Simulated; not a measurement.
**Relaxing random alloy of the zinc-blende AlAs-InAs line, x = 0.125 (64 atoms)**

Aim: bring random alloy of the zinc-blende AlAs-InAs line, x = 0.125 (64 atoms) to a nearby minimum of the energy and see what moves.

Method: Kohn-Sham DFT, PBE, PAW (set soft_2), plane waves.

## 1. The structure

The cell holds 64 atoms: 28 Al, 32 As and 4 In. Its edges and angles: a = 11.575 Å, b = 11.575 Å, c = 11.575 Å, α = 90.0°, β = 90.0°, γ = 90.0°. It derives from AlAs (zinc-blende AlAs-InAs) and InAs, repeated 2×2×2. Zinc-blende AlAs-InAs: 64 atoms, 4 of 32 Al sites given to In at random, cell and internal coordinates interpolated linearly between the end members (Vegard's rule); not relaxed, displaced by a Gaussian of 0.02 Å. Lattice constants are starting values near those of PBE.

Before any run, some limits are plain. The host structure and its lattice constant were typed by rule, without a check against the phase diagram.

## 2. Single point at the start

A single point comes first, to see the forces before anything moves.

input.yaml reads:

```yaml
crystal:
  lattice:
    - [11.575, 0.0, 0.0]
    - [0.0, 11.575, 0.0]
    - [0.0, 0.0, 11.575]
  atoms:
    - { symbol: Al, position: [0.00281, 0.99894, 0.99909] }
    - { symbol: As, position: [0.12315, 0.1265, 0.12102] }
    - { symbol: Al, position: [0.00301, 0.24868, 0.25055] }
    - { symbol: As, position: [0.12457, 0.37753, 0.37144] }
    - { symbol: Al, position: [0.24944, 0.99934, 0.25196] }
    - { symbol: As, position: [0.3731, 0.1247, 0.37348] }
    - { symbol: Al, position: [0.25007, 0.25101, 0.9981] }
    - { symbol: As, position: [0.37698, 0.37656, 0.12587] }
    - { symbol: Al, position: [0.00156, 0.99882, 0.49979] }
    - { symbol: As, position: [0.12338, 0.12454, 0.62592] }
    - { symbol: Al, position: [0.9988, 0.24931, 0.74881] }
    - { symbol: As, position: [0.12354, 0.37384, 0.87498] }
    - { symbol: Al, position: [0.24807, 0.00041, 0.75287] }
    - { symbol: As, position: [0.37628, 0.12467, 0.87347] }
    - { symbol: Al, position: [0.24871, 0.25292, 0.50009] }
    - { symbol: As, position: [0.3739, 0.37533, 0.62863] }
    - { symbol: Al, position: [0.00021, 0.50107, 0.00052] }
    - { symbol: As, position: [0.12439, 0.62303, 0.1244] }
    - { symbol: Al, position: [0.99964, 0.75101, 0.25145] }
    - { symbol: As, position: [0.12661, 0.87549, 0.37653] }
    - { symbol: In, position: [0.2487, 0.50216, 0.25089] }
    - { symbol: As, position: [0.37448, 0.62584, 0.37487] }
    - { symbol: Al, position: [0.25196, 0.75263, 0.00378] }
    - { symbol: As, position: [0.37259, 0.8725, 0.12413] }
    - { symbol: Al, position: [0.00028, 0.50151, 0.50055] }
    - { symbol: As, position: [0.12151, 0.62447, 0.62643] }
    - { symbol: Al, position: [0.0004, 0.75132, 0.74962] }
    - { symbol: As, position: [0.12465, 0.87532, 0.87571] }
    - { symbol: In, position: [0.25034, 0.50021, 0.74884] }
    - { symbol: As, position: [0.37565, 0.62521, 0.87695] }
    - { symbol: Al, position: [0.25207, 0.75032, 0.49935] }
    - { symbol: As, position: [0.3739, 0.87573, 0.62513] }
    - { symbol: Al, position: [0.49941, 8.0e-05, 0.99893] }
    - { symbol: As, position: [0.62621, 0.12423, 0.12712] }
    - { symbol: Al, position: [0.5007, 0.25103, 0.24811] }
    - { symbol: As, position: [0.62529, 0.37628, 0.37335] }
    - { symbol: Al, position: [0.74954, 6.0e-05, 0.24763] }
    - { symbol: As, position: [0.87554, 0.12646, 0.37351] }
    - { symbol: Al, position: [0.75061, 0.24773, 0.99993] }
    - { symbol: As, position: [0.87221, 0.37694, 0.12571] }
    - { symbol: Al, position: [0.49996, 0.99866, 0.5022] }
    - { symbol: As, position: [0.6284, 0.12179, 0.62714] }
    - { symbol: In, position: [0.50281, 0.25058, 0.74793] }
    - { symbol: As, position: [0.62649, 0.37469, 0.87396] }
    - { symbol: Al, position: [0.74787, 0.00095, 0.75137] }
    - { symbol: As, position: [0.87392, 0.1259, 0.87302] }
    - { symbol: In, position: [0.75139, 0.25008, 0.49968] }
    - { symbol: As, position: [0.87482, 0.3765, 0.6263] }
    - { symbol: Al, position: [0.50091, 0.50024, 0.00013] }
    - { symbol: As, position: [0.62607, 0.6254, 0.12618] }
    - { symbol: Al, position: [0.49946, 0.74579, 0.25179] }
    - { symbol: As, position: [0.62878, 0.87576, 0.37483] }
    - { symbol: Al, position: [0.74976, 0.49979, 0.25003] }
    - { symbol: As, position: [0.87306, 0.62411, 0.37328] }
    - { symbol: Al, position: [0.75043, 0.74949, 0.00086] }
    - { symbol: As, position: [0.8747, 0.8767, 0.12537] }
    - { symbol: Al, position: [0.50379, 0.49672, 0.49888] }
    - { symbol: As, position: [0.62656, 0.62937, 0.62457] }
    - { symbol: Al, position: [0.50008, 0.74961, 0.7523] }
    - { symbol: As, position: [0.6245, 0.87618, 0.87445] }
    - { symbol: Al, position: [0.7478, 0.50054, 0.75087] }
    - { symbol: As, position: [0.87723, 0.62481, 0.87393] }
    - { symbol: Al, position: [0.75097, 0.75042, 0.50048] }
    - { symbol: As, position: [0.87487, 0.877, 0.62564] }
kpoints:
  mp_grid: { grid: [2, 2, 2] }
hamiltonian:
  xc: pbe
scf:
  occupations: { method: fermi_dirac, width: 0.1 }
output:
  forces: true
```

On the command line:

```
> dft run input.yaml --threads 6 --pin off --max-ram 102400MiB --backend cuda --events-out ev --progress --plain --runs-dir out
```

Numbers of over 12 decimals in the logs are rounded to 6 here.

The program printed:

```text
Engine: dft, x86_64-unknown-linux-gnu
Pseudopotentials: kind: paw
Pseudopotential: Al, paw, valence charge 3, recommended cutoff 420 eV (normal), Al.paw
Pseudopotential: As, paw, valence charge 15, recommended cutoff 420 eV (normal), As.paw
Pseudopotential: In, paw, valence charge 13, recommended cutoff 420 eV (normal), In.paw
Functional definition: PBE
  parameter kappa = 0.804
  parameter beta = 0.066725
  exchange = pbe_x(kappa = kappa, mu = beta*pi^2/3)
  correlation = pbe_c(beta = beta)
concurrent solve slots: 4 of 6 are kept, ahead of what memory takes: no pass of the eigensolver takes more rounds on 4
device memory: the entry about to start is reckoned to put 16.8 GiB on a device that reports 72.3 GiB free
GPU FFT provider: cuFFT
GPU libraries: cuBLAS 13.8.2, cuFFT 12.4.0, cuSOLVER 12.3.4
Crystal: 64 atoms, lattice volume = 1550.826 Å³
Basis set: ecut = 420 eV, 30551 PW (Γ), exchange–correlation on 160×160×160 points (8 copies of the dense FFT grid, shifted against one another)
Bands: 372, of which v1, the nominal top of the filled ones, is band 308 counted from 1 (307 counted from 0)
Symmetry: 1 space group operations
Space group: P1 (ITA 1), of the structure as read, at distance tolerance 1.2e-4 Å
k-points: 8
Non-local potential: Al, projectors of the file, l = 0: 2, l = 1: 2, l = 2: 1
Non-local potential: As, projectors of the file, l = 0: 2, l = 1: 2, l = 2: 3, l = 3: 1
Non-local potential: In, projectors of the file, l = 0: 2, l = 1: 2, l = 2: 2, l = 3: 2
PAW form: soft (Blöchl's): semilocal exchange-correlation on the pseudo side does not see the compensation charge
PAW one-centre angular grid: Al, 110 points (default); XC on 64 Gauss nodes
PAW one-centre angular grid: As, 590 points (default); XC on 64 Gauss nodes
PAW one-centre angular grid: In, 590 points (default); XC on 64 Gauss nodes
Initial density: superposition of atomic densities (neutral atoms: chi_scale 0, normalization atom), corrected by the library's trained network
Initial wavefunctions: pseudopotential atomic-orbital guess
GPU buffer pool allocated for 512000 grid points (all kernels)
GPU transforms: local potential and band sums: pruned to the plane-wave sphere, on 80×80×80
Functional: x = pbe(κ = 0.804, μ = 0.219515), c = pbe(β = 0.066725)
SCF iter   1: F=—  HF=-192864.926496 eV  |F-HF|=—  |Δ(HF+E_count)|=         —  Δρ=1.90e-3  dr2=1.14e-1  ethr=1.77e-3  ⟨swp⟩=6.6  Hψ=11668  notcnv=0
preconditioner: auto → Resta (q_TF=auto, 2.339 Å⁻¹)  ε∞=3.9  [insulator: Δε(μ)=1.364 eV  Ē_g=9.460 eV  σ=0.100 eV  W_gap=1.00  n_scr=340 (ndim 8)  ℏωp=16.2 eV  f_vac=0.018  D(μ)=0.02/eV (n_scr^D=0)  ε∞_Penn≈3.9]
SCF iter   2: F=—  HF=-192864.897291 eV  |F-HF|=—  |Δ(HF+E_count)|=   2.92e-2  Δρ=9.33e-4  dr2=2.72e-2  ethr=1.85e-5  ⟨swp⟩=2.0  Hψ=3898  notcnv=0  defer=3
SCF iter   3: F=—  HF=-192864.894318 eV  |F-HF|=—  |Δ(HF+E_count)|=   2.97e-3  Δρ=2.37e-4  dr2=1.45e-3  ethr=4.42e-6  ⟨swp⟩=2.0  Hψ=3842  notcnv=0  defer=3
SCF iter   4: F=—  HF=-192864.895970 eV  |F-HF|=—  |Δ(HF+E_count)|=   1.65e-3  Δρ=9.88e-5  dr2=3.29e-4  ethr=2.36e-7  ⟨swp⟩=2.0  Hψ=5300  notcnv=0  defer=3
SCF iter   5: F=—  HF=-192864.893521 eV  |F-HF|=—  |Δ(HF+E_count)|=   2.45e-3  Δρ=4.56e-5  dr2=4.66e-5  ethr=5.35e-8  ⟨swp⟩=2.0  Hψ=5300  notcnv=0  defer=3
SCF iter   6: F=—  HF=-192864.897416 eV  |F-HF|=—  |Δ(HF+E_count)|=   3.90e-3  Δρ=1.12e-5  dr2=2.44e-6  ethr=7.57e-9  ⟨swp⟩=2.0  Hψ=3864  notcnv=0  defer=3
SCF iter   7: F=—  HF=-192864.897420 eV  |F-HF|=—  |Δ(HF+E_count)|=   4.35e-6  Δρ=3.70e-6  dr2=4.62e-7  ethr=3.96e-10  ⟨swp⟩=2.0  Hψ=5264  notcnv=0  defer=3
SCF iter   8: F=-192864.897421 eV  HF=-192864.897421 eV  |F-HF|=2.60e-8  |Δ(HF+E_count)|=   1.94e-7  Δρ=1.04e-6  dr2=1.85e-8  ethr=1.62e-11  ⟨swp⟩=4.0  Hψ=9399  notcnv=0
SCF 1 converged in 8 iterations: F = -192864.897421 eV  dr2 = 1.85e-8
  greatest PAW one-centre occupation: 0.999 electrons in one spin orbital (limit 2), on the As atom at site 15 (counted from 0), in its partial waves of l = 2
SCF converged after 8 iterations
Free energy (F): -192864.897421 eV
Harris-Foulkes:  -192864.897421 eV  (|F-HF|=2.60e-8)
Internal energy: -192864.895998 eV  (E = F + TS)
E sigma→0 (E₀):  -192864.896709 eV
Entropy (-TS):   -0.001422 eV (-0.022 meV/atom)
Fermi energy:    6.920660 eV
--- Per-component energies (eV) ---
  E_band       = -8972.108071
  E_kinetic    = 4904.298267
  E_local      = -75679.341369  (includes V_loc(G=0)·N_el)
  E_nonlocal   = -19695.851628
  E_hartree    = 39574.029833
  E_xc         = -4497.356649
  E_vxc        = -3730.676090  (∫ρ·V_xc dr)
  E_paw        = -88447.860196  (= ΣΔE_a)
  E_vpaw       = 6081.399505  (= ΣTr[D̂ρ^β])
  E_aug_tail   = 0.000333  (compensation charges beyond the density's cutoff)
  E_ewald      = -49022.814589
  E_smearing   = -0.001422  (= −TS)
  E_closure    = -0.000000  (closes the sum)
  Σ components = -192864.897421   (vs F -192864.897421, Δ=0.00e0)
--- Forces (eV/Å), atoms counted from 1 ---
  atom   1  Al    -0.45422700     0.15805051    -0.04221705
  atom   2  As     0.37847230    -0.15273185     0.34422028
  atom   3  Al    -0.37354180     0.17485419    -0.23733182
  atom   4  As    -0.94133468    -1.08074013     1.36910281
  atom   5  Al    -0.10831401     0.10798895    -0.42133391
  atom   6  As     0.28101369     0.18029961     0.26200825
  atom   7  Al     0.16210599    -0.03031485     0.08910637
  atom   8  As     0.54035280    -0.83246245    -0.92508368
  atom   9  Al    -0.23325382     0.18444920    -0.02768974
  atom  10  As     0.18712178     0.10340387    -0.11075338
  atom  11  Al    -0.00578531     0.11183491     0.08143382
  atom  12  As    -0.70635719    -0.63890145     0.70822402
  atom  13  Al     0.11925784     0.01221248    -0.20505020
  atom  14  As    -0.84909960    -0.63984955     0.87993377
[...]
atom  63  Al     0.17530180     0.12159973    -0.10031940
  atom  64  As     0.00538007    -0.08377190     0.00715059
  max |Σ_I F_I| component: 1.79e-6 eV/Å
```

Run time: 3.9 s. Hardware: 1 × NVIDIA H100 80GB HBM3 with 6 threads of AMD EPYC 7R13 (Zen 3), shared host; peak memory 1.4 GiB; 8.1 s of CPU time.

That memory is the host's; the program planned up to 16.8 GiB on the GPU.

Numbers from this run:

| Property | Result |
| --- | --- |
| free energy | -192864.8974 eV |
| free energy per atom | -3013.5140 eV/atom |
| SCF cycles | 8 |
| r.m.s. force component | 0.4583 eV/Å |
| longest force | 2.305 eV/Å |
| Fermi energy | 6.921 eV |

The r.m.s. force component of 0.46 eV/Å sets the starting point.

Length of the force by element:

| element | coordination | atoms | mean length of the force (eV/Å) | spread | least | most |
| --- | --- | --- | --- | --- | --- | --- |
| Al | all | 28 | 0.298 | 0.146 | 0.133 | 0.694 |
| As | all | 32 | 0.862 | 0.632 | 0.0842 | 2.31 |
| In | all | 4 | 0.383 | 0.181 | 0.149 | 0.619 |

## 3. Cell and atoms relaxed

The cell is relaxed with the atoms, since the starting lattice needn't suit this functional.

Edit input.yaml of step 2 so:

```diff
@@ -15 +15,5 @@
   forces: true
+relax:
+  f_tol: 0.04
+  max_steps: 150
+  cell: {}
```

The program printed:

```text
[...]
GPU FFT provider: cuFFT
GPU libraries: cuBLAS 13.8.2, cuFFT 12.4.0, cuSOLVER 12.3.4
Crystal: 64 atoms, lattice volume = 1550.826 Å³
Basis set: ecut = 420 eV, 30551 PW (Γ), exchange–correlation on 160×160×160 points (8 copies of the dense FFT grid, shifted against one another)
Bands: 372, of which v1, the nominal top of the filled ones, is band 308 counted from 1 (307 counted from 0)
Symmetry: 1 space group operations
[...]
k-points: 8
[...]
GPU buffer pool allocated for 512000 grid points (all kernels)
[...]
SCF iter   1: F=—  HF=-192864.926496 eV  |F-HF|=—  |Δ(HF+E_count)|=         —  Δρ=1.90e-3  dr2=1.14e-1  ethr=1.77e-3  ⟨swp⟩=6.6  Hψ=11668  notcnv=0
[...]
SCF iter   8: F=-192864.897421 eV  HF=-192864.897421 eV  |F-HF|=2.60e-8  |Δ(HF+E_count)|=   1.94e-7  Δρ=1.04e-6  dr2=1.85e-8  ethr=1.62e-11  ⟨swp⟩=4.0  Hψ=9399  notcnv=0
SCF 1 converged in 8 iterations: F = -192864.897421 eV  dr2 = 1.85e-8
[...]
relax step   1: F+E_penalty+E_count = -192864.89742063 eV  Δ(F+E_penalty+E_count) = +0.000e0 eV  max|allowed force component| = 2.280e0 eV/Å  Δτ_max = 0.0000 Å  P = +0.246 GPa  Ω = 1550.826 Å³  (8 SCF iters, dr2 threshold 1.00e-7 eV, accepted)
[...]
relax step   2: F+E_penalty+E_count = -192866.66362539 eV  Δ(F+E_penalty+E_count) = -1.766e0 eV  max|allowed force component| = 1.885e-1 eV/Å  Δτ_max = 0.1949 Å  P = -0.319 GPa  Ω = 1553.704 Å³  energy of the carried Pulay correction = -5.055e-4 eV  (7 SCF iters, dr2 threshold 6.40e-6 eV, accepted)
[...]
relax step   3: F+E_penalty+E_count = -192866.70330592 eV  Δ(F+E_penalty+E_count) = -3.968e-2 eV  max|allowed force component| = 1.536e-2 eV/Å  Δτ_max = 0.0313 Å  P = -0.067 GPa  Ω = 1547.418 Å³  energy of the carried Pulay correction = +5.997e-4 eV  (6 SCF iters, dr2 threshold 2.22e-6 eV, accepted)
[...]
relax step   4: F+E_penalty+E_count = -192866.70423759 eV  Δ(F+E_penalty+E_count) = -9.317e-4 eV  max|allowed force component| = 2.896e-3 eV/Å  Δτ_max = 0.0042 Å  P = +0.002 GPa  Ω = 1545.787 Å³  energy of the carried Pulay correction = +8.872e-4 eV  (6 SCF iters, dr2 threshold 1.62e-8 eV, accepted)
[...]
relax step   5: F+E_penalty+E_count = -192866.70313362 eV  Δ(F+E_penalty+E_count) = +1.104e-3 eV  max|allowed force component| = 2.900e-3 eV/Å  Δτ_max = 0.0000 Å  P = +0.001 GPa  Ω = 1545.787 Å³  stress off target by 4.34e-3 GPa  SCF on the basis re-selected at this cell (its energy is not comparable with the rows above)  (4 SCF iters)
basis re-selected at this cell: Δ(F+E_penalty+E_count) = +1.104e-3 eV, ΔP = -0.001 GPa vs the last step (what re-selecting the basis moved, of the pressure what is left beyond the Pulay correction that the steps carried, after the strain that the cell walked since its last selection, [...]
SCF converged after 4 iterations
Free energy (F): -192866.703134 eV
[...]
Internal energy: -192866.701766 eV  (E = F + TS)
E sigma→0 (E₀):  -192866.702450 eV
Entropy (-TS):   -0.001367 eV (-0.021 meV/atom)
Fermi energy:    6.944191 eV
[...]
--- Forces (eV/Å), atoms counted from 1 ---
  atom   1  Al    -0.00032934    -0.00133548     0.00185184
  atom   2  As     0.00001971     0.00104323     0.00059850
  atom   3  Al    -0.00013555    -0.00200976     0.00125500
  atom   4  As    -0.00140919     0.00024629     0.00077992
  atom   5  Al    -0.00091466    -0.00162125    -0.00003415
  atom   6  As     0.00083137     0.00117779     0.00000988
  atom   7  Al    -0.00113445    -0.00077404     0.00078767
  atom   8  As     0.00067888    -0.00101625    -0.00245641
  atom   9  Al    -0.00054750    -0.00089074    -0.00086308
  atom  10  As     0.00129976     0.00070507     0.00035433
  atom  11  Al    -0.00048444    -0.00058458     0.00238063
  atom  12  As    -0.00044794     0.00051902    -0.00054145
  atom  13  Al     0.00084606    -0.00216150     0.00054483
  atom  14  As    -0.00161618    -0.00040922    -0.00011464
[...]
atom  63  Al     0.00003975     0.00105129    -0.00082550
  atom  64  As     0.00008494     0.00019766    -0.00163774
  max |Σ_I F_I| component: 1.85e-6 eV/Å
--- Stress (GPa, compression-positive) ---
        0.000298       0.003076      -0.001714
        0.003076       0.001605       0.000177
       -0.001714       0.000177       0.000406
  P = ⅓ Tr σ = 0.0008 GPa (0.008 kbar)
--- Band table (eV; the first three rows and the last of 8) ---
[...]
--- Relaxed structure (4 steps of the walk, 4 accepted, 1 SCFs on fresh bases) ---
  F+E_penalty+E_count = -192866.70313362 eV   max|allowed force component| = 2.900e-3 eV/Å   (the final SCF, on the basis selected at the relaxed cell)
  cell:  # Å, volume = 1545.7869 Å³
    - [11.560331, 0.000222927, 0.000827526]
    - [0.000222927, 11.563324, -1.123029923865689e-5]
    - [0.000827526, -1.123029923865689e-5, 11.563696]
  atoms:
    - { symbol: Al, position: [-0.000151166, 1.000034, 0.999856] }
    - { symbol: As, position: [0.124674, 0.123315, 0.126126] }
    - { symbol: Al, position: [-9.618599183637663e-5, 0.247913, 0.248403] }
    - { symbol: As, position: [0.116571, 0.368209, 0.381278] }
[...]
- { symbol: As, position: [0.875179, 0.875248, 0.624421] }
```

Elapsed: 20 s, on 1 × NVIDIA H100 80GB HBM3 with 6 threads; peak memory 1.5 GiB; 36 s of CPU time.

That memory is the host's; the program planned up to 16.8 GiB on the GPU.

The program notes that the band table was not solved further than the SCF left it.

The steps of the relaxation:

| step | energy less that of the first step (eV) | largest force component (eV/Å) | pressure (GPa) | volume (Å³) |
| --- | --- | --- | --- | --- |
| 1 | 0.0000 | 2.2797 | 0.25 | 1550.83 |
| 2 | -1.7662 | 0.1885 | -0.32 | 1553.70 |
| 3 | -1.8059 | 0.0154 | -0.07 | 1547.42 |
| 4 | -1.8068 | 0.0029 | 0.00 | 1545.79 |
| 5* | -1.8057 | 0.0029 | 0.00 | 1545.79 |

Relaxation steps marked * repeat the geometry before them on a plane-wave basis chosen anew for their cell, so energy and pressure can jump there.

| cell as run | before | after | change |
| --- | --- | --- | --- |
| a (Å) | 11.575 | 11.560 | -0.1 % |
| b (Å) | 11.575 | 11.563 | -0.1 % |
| c (Å) | 11.575 | 11.564 | -0.1 % |
| volume (Å³/atom) | 24.23 | 24.15 | -0.3 % |

The atoms that moved most (Å, as changes of fractional coordinates times the final cell):

| atom | dx | dy | dz | length |
| --- | --- | --- | --- | --- |
| As16 | 0.014 | 0.000 | -0.211 | 0.212 |
| As4 | -0.092 | -0.108 | 0.114 | 0.182 |
| As14 | -0.103 | -0.097 | 0.101 | 0.174 |
| As26 | -0.040 | 0.115 | -0.102 | 0.159 |
| As38 | 0.076 | -0.117 | -0.071 | 0.157 |
| As8 | 0.051 | -0.095 | -0.108 | 0.152 |
| As18 | -0.072 | 0.107 | -0.073 | 0.149 |
| As44 | 0.082 | 0.087 | 0.086 | 0.147 |

The relaxation changed the energy by -28.2 meV/atom, and atoms moved by 0.083 Å r.m.s., 0.21 Å at most.

(Part 1 of 3 ends here.)

[Logs are printed without paths, hosts, clocks, repeated set-up lines and the standing remarks that a program may print on its own settings, such as how far it seeks lower states.]

[Hosts, paths, dates, database ids (printed as entryN), source tags and the programs' standing remarks are cut or masked in the printed files.]
